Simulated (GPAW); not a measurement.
Records of electronic-structure calculations.

```xyz
7
Lattice="2.929 0.000 0.000 -1.465 2.537 0.000 0.000 0.000 23.475" Properties=species:S:1:pos:R:3 subject="CrGe2N4 monolayer in an electric field" method="GPAW, PAW setups; slab in vacuum (and 2 further levels or steps)" program="GPAW 26.7.0" settings_of_one_run="mode pw, cutoff 500 eV, PBE, k mesh (12, 12), fermi-dirac smearing, smearing width 0.05 eV, nbands 200, dipole on, probe 5.8 Å, vac 8 Å" cost="10 runs, 74 min in all on 1 thread of Intel Xeon Platinum 8259CL at 2.50GHz (Skylake/Cascade Lake), shared host (the runs of this entry)" notes="This run has no spin polarisation, although Cr can carry a moment. The runs had no spin polarisation, so a magnetic state, which thin layers of d-metal atoms can have, wasn’t tested. The layer’s cell and atoms come from the relaxation; spin-orbit coupling and temperature are left out." work_function_upper_and_lower_face="5.861 and 5.855 eV" dipole_along_the_normal="0.0014 e Å, near the numerical noise" induced_dipole_per_field="0.346 e Å per V/Å" out_of_plane_polarisability_per_area_alpha_eps_0_a="8.42 Å"
N     0.000    0.000    8.000
Ge    0.000    1.691    8.709
N     0.000    1.691   10.603
Cr    0.000    0.000   11.738
N     0.000    1.691   12.872
Ge    0.000    1.691   14.766
N     0.000    0.000   15.475
```

[Logs are printed without paths, hosts, clocks, repeated set-up lines and the standing remarks that a program may print on its own settings, such as how far it seeks lower states.]

[Hosts, paths, dates, database ids (printed as entryN), source tags and the programs' standing remarks are cut or masked in the printed files.]
